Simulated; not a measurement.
# KBr (model cell, started as zinc blende): from the cell to its phonons, part 2 of 2

Wanted: vibrations and spectra of KBr (model cell, started as zinc blende); the cell is already relaxed. After the zone centre comes a 4×4×4 q mesh on a 8×8×8 k mesh.

DFT PBEsol, scalar-relativistic, plane waves, PAW.

So far. Step 2 (Linear response at the zone centre): Before it was imposed, the acoustic sum rule was missed by 6.0e-5 eV/Å² and the charge sum rule by 3.0e-5 e. Small misses are needed for a sound result but don't prove that mesh and cutoff are converged. The lowest optical mode is real, 119 cm⁻¹.

The structure was built from a prototype and need not be the compound's stable phase.

### Step 3. Response at finite wavevector

Stability and thermal properties need the whole zone. Linear response on a 4×4×4 q mesh gives force constants as far as a supercell of that size would, and the tensors from the zone-centre run are typed in so that the long-range dipole term is interpolated apart.

Contents of input.yaml:

```yaml
crystal:
  lattice:
    - [0.0, 3.6552659044, 3.6552659044]
    - [3.6552659044, 0.0, 3.6552659044]
    - [3.6552659044, 3.6552659044, 0.0]
  atoms:
    - { symbol: K, position: [0.0, 0.0, 0.0] }
    - { symbol: Br, position: [0.25, 0.25, 0.25] }
kpoints:
  mp_grid: { grid: [8, 8, 8] }
hamiltonian:
  xc: pbesol
scf:
  occupations: { method: fixed }
output:
  eigenvalues: true
phonons:
  method: dfpt
  qmesh: [4, 4, 4]
  temperatures: { t_max: 1000, t_step: 50 }
  qpath:
    path:
      - [[0.0, 0.0, 0.0], [-0.5, -0.5, 0.0], [-0.375, -0.375, 0.25]]
      - [[-0.375, 0.0, 0.375], [0.0, 0.0, 0.0], [0.0, 0.0, 0.5], [-0.5, -0.25, 0.25], [-0.5, -0.5, 0.0]]
    npoints: 10
  non_analytic_term:
    high_frequency_dielectric_tensor: [[2.0803, 0.0, 0.0], [0.0, 2.0803, 0.0], [0.0, 0.0, 2.0803]]
    born_effective_charges:
      - { species: K, tensor: [[1.0317, 0.0, 0.0], [0.0, 1.0317, 0.0], [0.0, 0.0, 1.0317]] }
      - { species: Br, tensor: [[-1.0317, 0.0, 0.0], [0.0, -1.0317, 0.0], [0.0, 0.0, -1.0317]] }
    source: "zone-centre run at this cell"
```

Launch:

```
dft run input.yaml --threads 4 --pin off --max-ram 7168MiB --backend cpu --events-out ev --progress --plain --runs-dir out
```

Numbers of over 12 decimals in the logs are rounded to 6 here.

The program printed:

```text
Warning: phonons: the dynamical matrix that this run interpolates holds no multipole term above the dipole-dipole one, and a site of this crystal is no centre of inversion, so its interpolated transverse optical and acoustic branches and sound speeds can stay off near Gamma, and the density of states and the thermodynamics with them. What a run solves at a wave vector of phonons.qpoints, Gamma apart, where the deck admits one, is free of this, and under fd what a larger phonons.supercell samples
[...]
Crystal: 2 atoms, lattice volume = 97.676 Å³
Basis set: ecut = 420 eV, 1917 PW (Γ), exchange–correlation on 72×72×72 points (8 copies of the dense FFT grid, shifted against one another)
Bands: 12, of which v1, the nominal top of the filled ones, is band 8 counted from 1 (7 counted from 0)
Symmetry: 24 space group operations
k-points: 29 of 512 (time reversal used)
[...]
SCF iter   1: F=—  HF=-4255.753286 eV  |F-HF|=—  |Δ(HF+E_count)|=         —  Δρ=1.32e-3  dr2=9.93e-4  ethr=1.77e-3  ⟨swp⟩=5.0  Hψ=1904  notcnv=0  defer=53
[...]
SCF iter   8: F=-4255.752851 eV  HF=-4255.752851 eV  |F-HF|=9.09e-13  |Δ(HF+E_count)|=  2.91e-11  Δρ=1.52e-8  dr2=2.68e-13  ethr=1.00e-12  ⟨swp⟩=9.5  Hψ=2443  notcnv=0
SCF 1 converged in 8 iterations: F = -4255.752851 eV  dr2 = 2.68e-13
[...]
NSCF: frozen V_eff on 29 k-points
[...]
DFPT response loops at q = (0, 0, 0) (fractional): preconditioner auto → none (the input reference at scf.mixing.eps_inf says where Resta's filter doesn't serve); β = 0.50; Broyden in place of MSR1
[...]
SCF converged after 8 iterations
Free energy (F): -4255.752851 eV
[...]
Internal energy: -4255.752851 eV  (E = F + TS)
E sigma→0 (E₀):  -4255.752851 eV
Fermi energy:    -1.064508 eV
[...]
--- Band table (eV; the first three rows and the last of 29) ---
  k-point 0: bands = [... 4 lower, -12.2016, -1.0849, -1.0849, -1.0849, 3.2706, 7.5783, 7.5783, 8.5980]
  k-point 1: bands = [... 4 lower, -12.1638, -1.1577, -1.0819, -1.0819, 3.5278, 7.4065, 7.4065, 8.4226]
  k-point 2: bands = [... 4 lower, -12.0839, -1.3073, -1.0751, -1.0751, 4.1737, 7.2204, 7.2204, 7.6536]
  k-point 28: bands = [... 4 lower, -11.9124, -1.3390, -1.2743, -1.0854, 5.3275, 6.1595, 7.8322, 7.9096]
--- Phonons (Γ-DFPT): 2 representative perturbations + reference (Σ response iterations 6) ---
  ASR residual: 4.020e-5 → 0.000e0 eV/Å²; symmetrization residual: 3.806e-7 eV/Å²
  ASR residual per site (eV/Å²): 2.32e-5 4.02e-5
  Γ frequencies (cm⁻¹): 0.00 0.00 0.00 119.24 119.24 119.24
--- Phonons (arbitrary-q DFPT): 8 irreducible q on the 4×4×4 mesh ---
  q = [0.0000, 0.0000, 0.0000] (star 1, of the zone-centre solve; hermiticity 5.55e-7, symmetrization 1.44e-13): -0.00 -0.00 0.00 119.24 119.24 119.24
  q = [0.0000, 0.0000, 0.2500] (star 8, 2 solved perturbations on 288 of 512 k-point pairs; hermiticity 3.13e-6, symmetrization 5.37e-13): 12.05 12.05 51.35 119.30 119.30 145.08
[...]
q = [0.0000, 0.2500, 0.2500] (star 6, 4 solved perturbations in 528 linear systems a pass and spin channel, the states on 164 of 512 k-point pairs; hermiticity 3.02e-6, symmetrization 2.23e-13): 22.45 22.45 50.74 119.55 119.55 144.79
[...]
sum rule: each row above includes the acoustic sum rule's correction from the zone centre's row sums; it moved no ω² by more than (0.40 cm⁻¹)²
  mesh force constants: q→R imaginary residual 2.01e-18; ASR residual 4.020e-5 → 0.000e0 eV/Å²; symmetrization residual 1.110e-15 eV/Å²
  interpolated dispersion: 63 rows × 6 modes
  density of states and harmonic sums: on the 16×16×16 q-mesh, interpolated from the force constants of a 4×4×4 supercell (with the dipole–dipole term of supplied tensors)
  largest difference from the sums on the solved wave vectors: F 1.22e-2 eV, S 1.62e-5 and C_V 3.97e-6 eV/K
  zero-point energy: 0.030963 eV/cell   skipped modes (ω ≤ 0): 3   left out of the sums: 1.22e-4 of the cell's modes: C_V's classical limit lies that fraction below 3 k_B per atom; for a crystal, a wire or a layer, F and S can be off by more, and a phonons.interpolated_qmesh denser along its periods is the remedy for the sampling
```

Run time: 1.9 min. Hardware: 4 threads of Intel Xeon Platinum 8259CL at 2.50GHz (Skylake/Cascade Lake), shared host; peak memory 1.7 GiB.

Numbers from this step:

| Item | Value |
| --- | --- |
| sum-rule residual before enforcement | 4.02e-5 eV/Å² |
| lowest frequency on the path | 0 cm⁻¹ |
| highest frequency on the path or at a solved wavevector | 155 cm⁻¹ |
| mean frequency | 83.3 cm⁻¹ |
| Debye temperature (second moment) | 175 K |
| logarithmic mean frequency | 67.5 cm⁻¹ |
| lowest mode on the q mesh (acoustic modes at Γ apart) | 12.05 cm⁻¹ |
| zero-point energy per atom | 15.48 meV |
| heat capacity at 300 K | 24.52 J/(mol atoms K) |
| vibrational entropy at 300 K | 53.29 J/(mol atoms K) |
| edges of the widest gap between branches, on path and mesh | 83.9, 116.2 cm⁻¹ |

Frequencies (cm⁻¹) solved at each irreducible wavevector; negative means imaginary. Frequencies by wavevector, by row:

```
q in reciprocal lattice units  star  mode 1  mode 2  mode 3  mode 4  mode 5  mode 6
                        0 0 0     1       0       0       0   119.2   119.2   119.2
                     0 0 0.25     8    12.1    12.1    51.4   119.3   119.3   145.1
                     0 0 -0.5     4      17      17    83.2   119.4   119.4     128
                  0 0.25 0.25     6    22.4    22.4    50.7   119.5   119.5   144.8
                  0 0.25 -0.5    24    26.4    42.6      76   119.5   120.3   126.9
                 0 0.25 -0.25    12    18.6    44.8      67   119.2   121.6   130.3
                  0 -0.5 -0.5     3      33      33    83.9   119.5   119.5   126.5
              0.25 -0.5 -0.25     6      44    45.5    79.5   116.2   119.4   123.4
```

Interpolated from a 4×4×4 q mesh, with the LO-TO term (at Γ the limit along the path; where Γ stands inside the path, tables give the limit on arrival). The phonon branches at the labelled points (cm⁻¹):

```
    point  branch 1  branch 2  branch 3  branch 4  branch 5  branch 6
        Γ         0         0         0       119       119       155
  halfway        22        22        51       120       120       145
        X        33        33        84       120       120       126
  halfway        32        40        83       119       120       126
        U        28        51        80       118       120       124
jump to K        28        51        80       118       120       124
  halfway        13        34        54       119       121       140
        Γ         0         0         0       119       119       155
  halfway        12        12        51       119       119       145
        L        17        17        83       119       119       128
  halfway        26        42        80       119       121       123
        W        44        46        80       116       119       123
  halfway        38        39        82       118       120       125
        X        33        33        84       120       120       126
```

The phonon branches as a text plot (rows in cm⁻¹):

```
    152 |****                     *********
    145 |    ***                 *         **
    139 |       **              *            **
    132 |         **           *               **
    126 |           ***********                  ****************
    119 |********************************************************
    113 |                                                 *
    107 |
    100 |
     94 |
     87 |
     81 |           ********                    *****************
     74 |         **        *                  *
     68 |        *           **               *
     61 |       *              *             *
     55 |                  *    *
     48 |      *         ** ***             *          ****
     42 |    **        **      * *         *          *  *****
     36 |           ***         * **                 *  *     ***
     29 |   *   ****   ****      *        *         * **
     23 |  *   *           ****   ***    *         ***
     16 |    **                **   *        *******
     10 | ***                    *   *  *  **
      3 |**                       *********
         Γ           X  U|K            Γ         L        W     X
```

Tetrahedra on a 16×16×16 mesh, mean over bins of 2 cm-1. Interpolated from a 4×4×4 q mesh. Phonon density of states against wavenumber; read off at these points:

wavenumber (cm⁻¹), phonon density of states (1/cm⁻¹/cell) and a bar:
```
      1.0      0.001 
      7.0      0.008 
     11.0      0.016 #
     17.0      0.049 ##
     23.0      0.063 ###
     27.0      0.067 ###
     31.0      0.071 ###
     33.0      0.069 ###
     39.0      0.045 ##
     43.0      0.041 ##
     49.0      0.042 ##
     55.0      0.009 
     59.0      0.012 
     65.0      0.017 #
     71.0      0.025 #
     75.0      0.040 ##
     79.0      0.106 ####
     81.0      0.043 ##
     85.0      0.000 
     91.0      0.000 
     97.0      0.000 
    101.0      0.000 
    107.0      0.000 
    113.0      0.000 
    117.0      0.024 #
    119.0      0.711 ##############################
    123.0      0.079 ###
    129.0      0.045 ##
    133.0      0.030 #
    139.0      0.021 #
    145.0      0.015 #
    149.0      0.011 
    155.0      0.001
```

The partial phonon density of states has structure finer than the step of the table below, so its rows give means over 5 cm⁻¹, whole bins alone (the curve runs from -10 to 169 cm⁻¹). Peaks (cm⁻¹: height): Br 30.4: 0.0493, 78.7: 0.0663, 120.3: 0.105; K 120.3: 0.267.

Phonopy on the run's constants, 13x13x13 mesh, Gaussian sigma 2.0 cm-1. Interpolated from a 4×4×4 q mesh. Partial phonon density of states against wavenumber; means over each step; values in 1/cm⁻¹/cell:

```
wavenumber (cm⁻¹)       Br        K
               -5   3.4e-5   1.8e-5
                0  0.00112   5.5e-4
                5  0.00404  0.00195
               10  0.00985  0.00471
               15   0.0236   0.0111
               20   0.0397   0.0182
               25   0.0441   0.0197
               30   0.0477   0.0206
               35   0.0396   0.0165
               40   0.0328   0.0129
               45   0.0305   0.0112
               50   0.0239  0.00838
               55  0.00971  0.00328
               60  0.00943  0.00286
               65   0.0134  0.00345
               70   0.0200  0.00392
               75   0.0408  0.00447
               80   0.0534  0.00293
               85  0.00904   3.1e-4
               90   9.0e-5   2.0e-6
               95        0        0
              100        0        0
              105        0        0
              110   4.9e-5   2.4e-4
              115   0.0179   0.0500
              120   0.0856    0.223
              125   0.0207   0.0870
              130  0.00542   0.0366
              135  0.00487   0.0213
              140  0.00470   0.0155
              145  0.00407   0.0110
              150  0.00284  0.00669
              155   8.7e-4  0.00188
              160   2.4e-5   4.8e-5
              165        0        0
```

Second derivatives of the energy by pair, one row for each kind of neighbour of each atom listed. Each entry sums the pair over the periodic images of the supercell that the q mesh stands for, and in a polar crystal it holds the long-range dipole part too. Force constants by pair, by row:

```
atom  neighbour  distance (Å)  third of the trace (eV/Å²)  along the pair's line (eV/Å²)
  K1     itself             0                       1.719                              –
  K1         Br         3.166                     -0.4113                        -0.9918
  K1          K         5.169                     -0.0084                        -0.1331
  K1         Br         6.062                    -2.00e-4                         0.0639
  K1          K         7.311                      -0.002                        -0.0332
 Br2     itself             0                       1.662                              –
 Br2          K         3.166                     -0.4113                        -0.9918
 Br2         Br         5.169                     -0.0048                        -0.1143
 Br2          K         6.062                    -2.00e-4                         0.0639
 Br2         Br         7.311                      -0.002                        -0.0325
```

Harmonic thermodynamic functions per atom, from the density of states. Interpolated from a 4×4×4 q mesh. Thermodynamic functions, by row:

```
T (K)  F_vib (meV/atom)  S (J/mol-atom/K)  C_V (J/mol-atom/K)
    0             15.48                 0                   0
   50             12.19             14.33               15.56
  100              1.15             27.45               21.63
  200            -36.39             43.44               24.02
  300            -86.85             53.29               24.52
  400            -145.9             60.38                24.7
  500            -211.5              65.9               24.79
  600            -282.2             70.42               24.84
  700            -357.2             74.25               24.86
  800            -435.9             77.57               24.88
  900            -517.9             80.51               24.89
 1000            -602.7             83.13                24.9
```

Harmonic mean-square displacement, third of the trace. Interpolated from a 4×4×4 q mesh. Mean square displacements, by row:

```
T (K)  K1 U_eq (Å²)  Br2 U_eq (Å²)
    0       0.00671        0.00544
  100       0.04356        0.04356
  300         0.128         0.1293
  600        0.2556         0.2584
```

Symmetry leaves 8 wavevectors to solve. The lowest mode among them, the acoustic zeros apart, lies at q = (0, 0, 0.25) and is real, 12.1 cm⁻¹.

### Step 4. Isotope substitution, element Br, natural mass 79.904 amu

An isotope changes the mass and not the force constants, so no new electronic calculation is needed; the shifts show which modes move this element.

The same force constants with the mass of Br changed from 79.904 to 80.916 u (phonopy, no LO-TO term). Both lists are sorted by frequency; levels can cross, so a row need not hold one and the same mode. Modes under 3 cm⁻¹ are left out. Isotope shifts, by row:

```
          q  rank  natural mass (cm⁻¹)  changed mass (cm⁻¹)
      0 0 0     4                119.2                  119
      0 0 0     5                119.2                  119
      0 0 0     6                119.2                  119
   0 0 0.25     1                12.05                   12
   0 0 0.25     2                12.05                   12
   0 0 0.25     3                51.35                51.11
   0 0 0.25     4                119.3                119.1
   0 0 0.25     5                119.3                119.1
   0 0 0.25     6                145.1                144.8
   0 0 -0.5     1                16.97                16.89
   0 0 -0.5     2                16.97                16.89
   0 0 -0.5     3                83.25                82.74
   0 0 -0.5     4                119.4                119.2
   0 0 -0.5     5                119.4                119.2
   0 0 -0.5     6                  128                  128
0 0.25 0.25     1                22.45                22.35
0 0.25 0.25     2                22.45                22.35
0 0.25 0.25     3                50.74                50.51
0 0.25 0.25     4                119.5                119.3
0 0.25 0.25     5                119.5                119.3
0 0.25 0.25     6                144.8                144.6
```

A mode of this element alone would shift by -0.63 %. The highest zone-centre frequency without the field goes from 119.2 to 119.0 cm⁻¹ (-0.2 %). The product of the frequency ratios over all optical modes at Γ is 0.994; the product rule, (m/m′)^(3k/2) (M′/M)^(3/2) with k = 1 such atoms and M the mass of the cell, gives 0.994.

### Step 5. Another isotope, element K, natural mass 39.0983 amu

The same for K, from 39.10 to 40.96 u.

A mode of this element alone would shift by -2.30 %. The highest zone-centre frequency without the field goes from 119.2 to 117.4 cm⁻¹ (-1.5 %). The product of the frequency ratios over all optical modes at Γ is 0.954; the product rule, (m/m′)^(3k/2) (M′/M)^(3/2) with k = 1 such atoms and M the mass of the cell, gives 0.955.

### Step 6. Outcome

* space group (within 0.01 Å): F-43m
* volume per atom: 48.8 Å³
* gap on the k-mesh: 4.34 eV
* highest optical mode at the zone centre (no LO-TO term): 119 cm⁻¹
* top of the zone-centre spectrum with the field: 155 cm⁻¹
* lowest optical zone-centre mode: 119 cm⁻¹
* mean high-frequency dielectric constant: 2.08
* mean static dielectric constant: 3.52
* largest Born charge (third of the trace): 1.03 e
* lowest mode on the q mesh (acoustic modes at Γ apart): 12.1 cm⁻¹
* highest frequency on the path or at a solved wavevector: 155 cm⁻¹
* zero-point energy per atom: 15.5 meV
* heat capacity at 300 K: 24.5 J/(mol atoms K)
* vibrational entropy at 300 K: 53.3 J/(mol atoms K)
* Debye temperature (second moment): 175 K
* imaginary modes on the 4×4×4 q mesh: none

The structure is a minimum as far as tested: no mode is imaginary at the 8 irreducible wavevectors of the 4×4×4 mesh, and the softest away from the acoustic zeros lies at 12 cm⁻¹. Without the field, the optical modes at Γ form one degenerate level at 119 cm⁻¹. The highest mode in this list at Γ, 119.2 cm⁻¹, has its largest share on K (67 % of the kinetic energy). With the macroscopic field of the longitudinal modes the top of the zone-centre spectrum lies at 155 cm⁻¹, against 119 cm⁻¹ without it. Lattice motion raises the mean dielectric constant from 2.080 to 3.517. The strongest infrared line is at 119 cm⁻¹. Averaged over orientations, the strongest Raman line at 532 nm and 300 K is at 119 cm⁻¹, among the modes without the field; their longitudinal partners can be Raman active too. On the path and the mesh, the widest gap between branches runs from 84 to 116 cm⁻¹. The program warns that the interpolation holds no quadrupole term, so branches close to Γ can be off in this crystal. The starting cell was built on a prototype and not taken from a measurement, so the phase need not exist. These are harmonic frequencies at zero temperature: anharmonic shifts, linewidths and thermal expansion are left out.

[Logs are printed without paths, hosts, clocks, repeated set-up lines and the standing remarks that a program may print on its own settings, such as how far it seeks lower states.]

[Hosts, paths, dates, database ids (printed as entryN), source tags and the programs' standing remarks are cut or masked in the printed files.]
